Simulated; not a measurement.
# Simulated STM of 2 layers of NaCl on Au(100), part 3 of 3

What would an STM show on 2 layers of NaCl on Au(100) at several biases?

Plane-wave DFT, PBE-D3(BJ), built-in PAW (the session's first sound run).

So far, work function, upper face (eV): step 2 (relaxing the slab) 4.23; step 3 (images and spectra) 4.19.

### 4. The same run with other settings

Level of this step: plane-wave DFT, PBE-D3(BJ), built-in PAW; Tersoff-Hamann images.

A run with a changed input: it repeats the earlier run that gave the images with kpoints.mp_grid.grid from [16, 16, 1] to [4, 4, 1]; its output block differs too.

The input, input.yaml:

```yaml
crystal:
  lattice:
    - [3.98808225, 0.0, 0.0]
    - [0.0, 3.98808225, 0.0]
    - [0.0, 0.0, 28.54]
  atoms:
    - { symbol: Au, position: [0.0, 0.5, 0.2978276104] }
    - { symbol: Au, position: [0.5, 0.0, 0.2978276104] }
    - { symbol: Au, position: [0.0, 0.0, 0.3693062369] }
    - { symbol: Au, position: [0.5, 0.5, 0.3693062369] }
    - { symbol: Au, position: [0.0, 0.5, 0.4448597857] }
    - { symbol: Au, position: [0.5, 0.0, 0.4448597857] }
    - { symbol: Au, position: [0.0, 0.0, 0.5188966253] }
    - { symbol: Au, position: [0.5, 0.5, 0.52219187] }
    - { symbol: Cl, position: [0.5, 0.5, 0.6263373643] }
    - { symbol: Na, position: [0.0, 0.0, 0.6270902952] }
    - { symbol: Cl, position: [0.0, 0.0, 0.7258998627] }
    - { symbol: Na, position: [0.5, 0.5, 0.7223680235] }
kpoints:
  mp_grid: { grid: [4, 4, 1] }
hamiltonian:
  xc: pbe
  dispersion: d3bj
scf:
  occupations: { method: fermi_dirac, width: 0.05 }
  convergence: { dr2_threshold: 1.0e-09 }
  n_extra_bands: 25
efield:
  axis: 3
  dipole_correction: true
  ramp_position: 0.97
  ramp_width: 0.06
output:
  band_densities: [{ e_range: [-0.7, 0] }, { e_range: [0, 0.7] }]
  write_potential: true
  write_density: true
  volumetric_format: npy
```

Launch:

```
dft run input.yaml --threads 4 --pin off --max-ram 6144MiB --backend cpu --events-out ev --progress --plain --runs-dir out
```

Numbers of over 12 decimals in the logs are rounded to 6 here.

Log:

```text
[...]
Crystal: 12 atoms, lattice volume = 453.923 Å³
Basis set: ecut = 420 eV, 8911 PW (Γ)
Bands: 117, of which v1, the nominal top of the filled ones, is band 92 counted from 1 (91 counted from 0)
Symmetry: 8 space group operations
[...]
k-points: 6 of 16
[...]
SCF iter   1: F=—  HF=-110336.591475 eV  |F-HF|=—  |Δ(HF+E_count)|=         —  Δρ=3.55e-3  dr2=6.97e-1  ethr=1.77e-3  p=0.032 e·Å  D=1.28e-2 V/Å  ΔV_dip=-0.37 eV  dr2_dipole=1.97e-1  V_vac-E_F(+/−)=4.10/4.46 eV  ⟨swp⟩=7.2  Hψ=2888  notcnv=0  defer=53
[...]
SCF iter  11: F=-110336.559408 eV  HF=-110336.559408 eV  |F-HF|=2.91e-10  |Δ(HF+E_count)|=   1.06e-9  Δρ=1.51e-7  dr2=1.28e-10  ethr=1.00e-12  p=0.082 e·Å  D=3.27e-2 V/Å  ΔV_dip=-0.93 eV  dr2_dipole=1.11e-15  V_vac-E_F(+/−)=3.94/4.87 eV  ⟨swp⟩=16.5  Hψ=3102  notcnv=0
SCF 1 converged in 11 iterations: F = -110336.559408 eV  dr2 = 1.28e-10
[...]
SCF converged after 11 iterations
Free energy (F): -110336.559408 eV
[...]
Internal energy: -110336.527105 eV  (E = F + TS)
E sigma→0 (E₀):  -110336.543256 eV
Entropy (-TS):   -0.032303 eV (-2.692 meV/atom)
Fermi energy:    4.751801 eV
Dipole field:    D = 0.032716 V/Å  (p = 0.082069 e·Å, saw-weighted, corrected)
Work function:   Φ+ = 3.9406 eV   Φ− = 4.8743 eV
[...]
--- Band table (eV; the first three rows and the last of 6) ---
  k-point 0: bands = [... 88 lower, 3.2265, 3.6536, 3.6604, 4.1156, 5.6199, 7.0521, 7.0521, 7.3857, ... 21 higher]
  k-point 1: bands = [... 88 lower, 2.7614, 2.8560, 3.1922, 3.9014, 5.1052, 5.5609, 7.1070, 7.3714, ... 21 higher]
  k-point 2: bands = [... 88 lower, 2.6075, 2.6515, 3.0206, 3.2046, 4.4975, 4.7576, 6.6647, 6.9690, ... 21 higher]
  k-point 5: bands = [... 88 lower, 4.4184, 4.5385, 4.5385, 4.6251, 4.8537, 4.8601, 4.8745, 4.8745, ... 21 higher]
--- Band densities, each state counted as filled ---
  window                                       electrons  max residual (eV)  cut levels
  e_range: [-0.7, 0]                            0.875000             2.7e-6           0
  e_range: [0, 0.7]                             2.250000             2.1e-5           0
```

Wall time 12 s (4 threads of Arm Neoverse V1, shared host); peak memory 1.3 GiB.

```csv
quantity,this run,earlier run,difference
"work function, upper face (eV)",3.941,4.193,-0.25
"work function, lower face (eV)",4.874,5.107,-0.23
dipole along the normal (e·Å),0.08207,0.08026,0.0018
decay constant at -0.7 V (Å⁻¹),1.051,1.051,-4.1e-5
"corrugation at -0.7 V, setpoint from 2.5 Å (Å)",0.3085,0.3931,-0.085
decay constant at +0.7 V (Å⁻¹),1.044,1.034,0.010
"corrugation at +0.7 V, setpoint from 2.5 Å (Å)",0.7139,0.5513,0.16
```

What moves beyond 0.01 in its unit (for the dipole 0.5 % and 5e-5 e·Å, for corrugations under 0.1 Å a tenth of their size): work function, upper face (-0.253 eV), work function, lower face (-0.232 eV), corrugation at +0.7 V, setpoint from 2.5 Å (+0.163 Å), corrugation at -0.7 V, setpoint from 2.5 Å (-0.0846 Å) and dipole along the normal (+0.0018 e·Å), among others.

The change shows in the results, which are not taken further.

### 5. The same run with other settings

Another changed input: it repeats the earlier run that gave the images with basis.ecutwfc to 200 eV; its output block differs too.

input.yaml, as its differences from that of step 4:

```diff
@@ -19,3 +19,3 @@
 kpoints:
-  mp_grid: { grid: [4, 4, 1] }
+  mp_grid: { grid: [16, 16, 1] }
 hamiltonian:
@@ -37 +37,3 @@
   volumetric_format: npy
+basis:
+  ecutwfc: "200 eV"
```

Log:

```text
Warning: basis.ecutwfc = 200 eV is below the records' recommended 420 eV, and the density's cutoff is lower with it unless basis.ecutrho_ratio is high enough to keep the records' density cutoff: compare with a run at a higher cutoff
[...]
Crystal: 12 atoms, lattice volume = 453.923 Å³
Basis set: ecut = 200 eV, 2957 PW (Γ)
Bands: 117, of which v1, the nominal top of the filled ones, is band 92 counted from 1 (91 counted from 0)
Symmetry: 8 space group operations
[...]
k-points: 45 of 256
[...]
SCF iter   1: F=—  HF=-110259.980282 eV  |F-HF|=—  |Δ(HF+E_count)|=         —  Δρ=7.94e-2  dr2=1.73e1  ethr=1.77e-3  p=0.032 e·Å  D=1.28e-2 V/Å  ΔV_dip=-0.37 eV  dr2_dipole=9.44e-2  V_vac-E_F(+/−)=3.72/4.09 eV  ⟨swp⟩=6.3  Hψ=20529  notcnv=0  defer=501
[...]
SCF iter  11: F=-110252.768986 eV  HF=-110252.768986 eV  |F-HF|=4.66e-10  |Δ(HF+E_count)|=   2.02e-9  Δρ=2.27e-7  dr2=3.38e-10  ethr=1.00e-12  p=0.071 e·Å  D=2.85e-2 V/Å  ΔV_dip=-0.81 eV  dr2_dipole=3.49e-12  V_vac-E_F(+/−)=4.53/5.35 eV  ⟨swp⟩=13.1  Hψ=24172  notcnv=0
WARN: efield: at this solve's end the planar-averaged density reaches 1.88e-4 e/Å³ inside the ramp window [0.9350, 0.0650] (bound 1e-5 e/Å³), and -7.44e-5 e/Å³ on another of its planes; by the running means of the window's planes the mean density over a ramp is at most 8.86e-5 e/Å³, which is held to the bound (the quickstart, § The vacuum guard, A window that rings); the window's nearer edge stands 5.97 Å from this s [...]
SCF 1 converged in 11 iterations: F = -110252.768986 eV  dr2 = 3.38e-10
[...]
SCF converged after 11 iterations
Free energy (F): -110252.768986 eV
[...]
Internal energy: -110252.748922 eV  (E = F + TS)
E sigma→0 (E₀):  -110252.758954 eV
Entropy (-TS):   -0.020063 eV (-1.672 meV/atom)
Fermi energy:    4.479702 eV
Dipole field:    D = 0.028498 V/Å  (p = 0.071487 e·Å, saw-weighted, corrected)
Work function:   Φ+ = 4.5337 eV (in doubt: plateau slope 2.1e-2 eV/Å)   Φ− = 5.3496 eV (in doubt: plateau slope 2.1e-2 eV/Å)
[...]
Vacuum region:   at the solve's end the planar-averaged density reaches 1.88e-4 e/Å³ inside the ramp window [0.9350, 0.0650] (bound 1e-5 e/Å³), and -7.44e-5 e/Å³ on another of its planes; by the running means of the window's planes the mean density over a ramp is at most 8.86e-5 e/Å³, which is held to the bound (the quickstart, § The vacuum guard, A window that rings)
[...]
--- Band table (eV; the first three rows and the last of 45) ---
  k-point 0: bands = [... 88 lower, 2.5936, 2.9806, 2.9920, 4.1401, 5.7470, 7.2099, 7.2099, 7.4327, ... 21 higher]
  k-point 1: bands = [... 88 lower, 2.5754, 2.9189, 2.9441, 4.2083, 5.8736, 6.7743, 7.3735, 7.4882, ... 21 higher]
  k-point 2: bands = [... 88 lower, 2.6243, 2.7267, 2.7476, 4.4153, 5.8532, 6.2031, 7.5142, 7.6635, ... 21 higher]
  k-point 44: bands = [... 88 lower, 4.3078, 4.4058, 4.4058, 4.4804, 4.6978, 4.7016, 4.7169, 4.7169, ... 21 higher]
--- Band densities, each state counted as filled ---
  window                                       electrons  max residual (eV)  cut levels
  e_range: [-0.7, 0]                            1.585938             2.1e-6           0
  e_range: [0, 0.7]                             1.765625             1.4e-4           0
```

It took 43 s on 4 threads; peak memory 1.2 GiB.

```csv
quantity,this run,earlier run,difference
"work function, upper face (eV)",4.534,4.193,0.34
"work function, lower face (eV)",5.350,5.107,0.24
dipole along the normal (e·Å),0.07149,0.08026,-0.0088
decay constant at -0.7 V (Å⁻¹),1.026,1.051,-0.025
"corrugation at -0.7 V, setpoint from 2.5 Å (Å)",0.4015,0.3931,0.0084
decay constant at +0.7 V (Å⁻¹),1.004,1.034,-0.030
"corrugation at +0.7 V, setpoint from 2.5 Å (Å)",0.5122,0.5513,-0.039
```

What moves beyond 0.01 in its unit (for the dipole 0.5 % and 5e-5 e·Å, for corrugations under 0.1 Å a tenth of their size): work function, upper face (+0.34 eV), work function, lower face (+0.243 eV), dipole along the normal (-0.00878 e·Å), corrugation at +0.7 V, setpoint from 2.5 Å (-0.0391 Å) and decay constant at +0.7 V (-0.0302 Å⁻¹), among others.

With this change the program also warns of density in the ramp of the sawtooth; these numbers are not the system's.

### 6. Summary of results

```json
{"work function": "4.19 eV", "filled states, sample bias -0.2 V, setpoint the mean density at 2.5 Å": "corrugation 0.41 Å, highest over Cl", "filled states, sample bias -0.2 V, setpoint the mean density at 4 Å": "corrugation 0.15 Å, highest over Cl", "filled states, sample bias -0.7 V, setpoint the mean density at 2.5 Å": "corrugation 0.39 Å, highest over Cl", "filled states, sample bias -0.7 V, setpoint the mean density at 4 Å": "corrugation 0.14 Å, highest over Cl", "filled states, sample bias -1.5 V, setpoint the mean density at 2.5 Å": "corrugation 0.57 Å, highest over Cl", "filled states, sample bias -1.5 V, setpoint the mean density at 4 Å": "corrugation 0.20 Å, highest over Cl", "empty states, sample bias +0.2 V, setpoint the mean density at 2.5 Å": "corrugation 0.53 Å, highest over Cl", "empty states, sample bias +0.2 V, setpoint the mean density at 4 Å": "corrugation 0.21 Å, highest over Cl", "empty states, sample bias +0.7 V, setpoint the mean density at 2.5 Å": "corrugation 0.55 Å, highest over Cl", "empty states, sample bias +0.7 V, setpoint the mean density at 4 Å": "corrugation 0.24 Å, highest over Cl", "empty states, sample bias +1.5 V, setpoint the mean density at 2.5 Å": "corrugation 0.28 Å, highest over Cl", "empty states, sample bias +1.5 V, setpoint the mean density at 4 Å": "corrugation 0.098 Å, highest over Cl"}
```

What this shows: The bright spots lie over Cl in the filled states and over Cl in the empty states, with corrugations from 0.098 to 0.57 Å. Between 3 and 5 Å the density falls as exp(−2κz) with κ from 0.87 to 1.08 Å⁻¹, so the current drops by a factor of 5.7 to 8.7 per ångström. The Tersoff-Hamann model takes an s-wave tip and leaves out forces between tip and sample. Images nearer than 3 Å are at the edge of what it can describe. The metal is strained in the plane to fit the layer, and one registry was run. Spin-orbit coupling is left out, which matters for the bands of elements this heavy.

[Logs are printed without paths, hosts, clocks, repeated set-up lines and the standing remarks that a program may print on its own settings, such as how far it seeks lower states.]

[Hosts, paths, dates, database ids (printed as entryN), source tags and the programs' standing remarks are cut or masked in the printed files.]
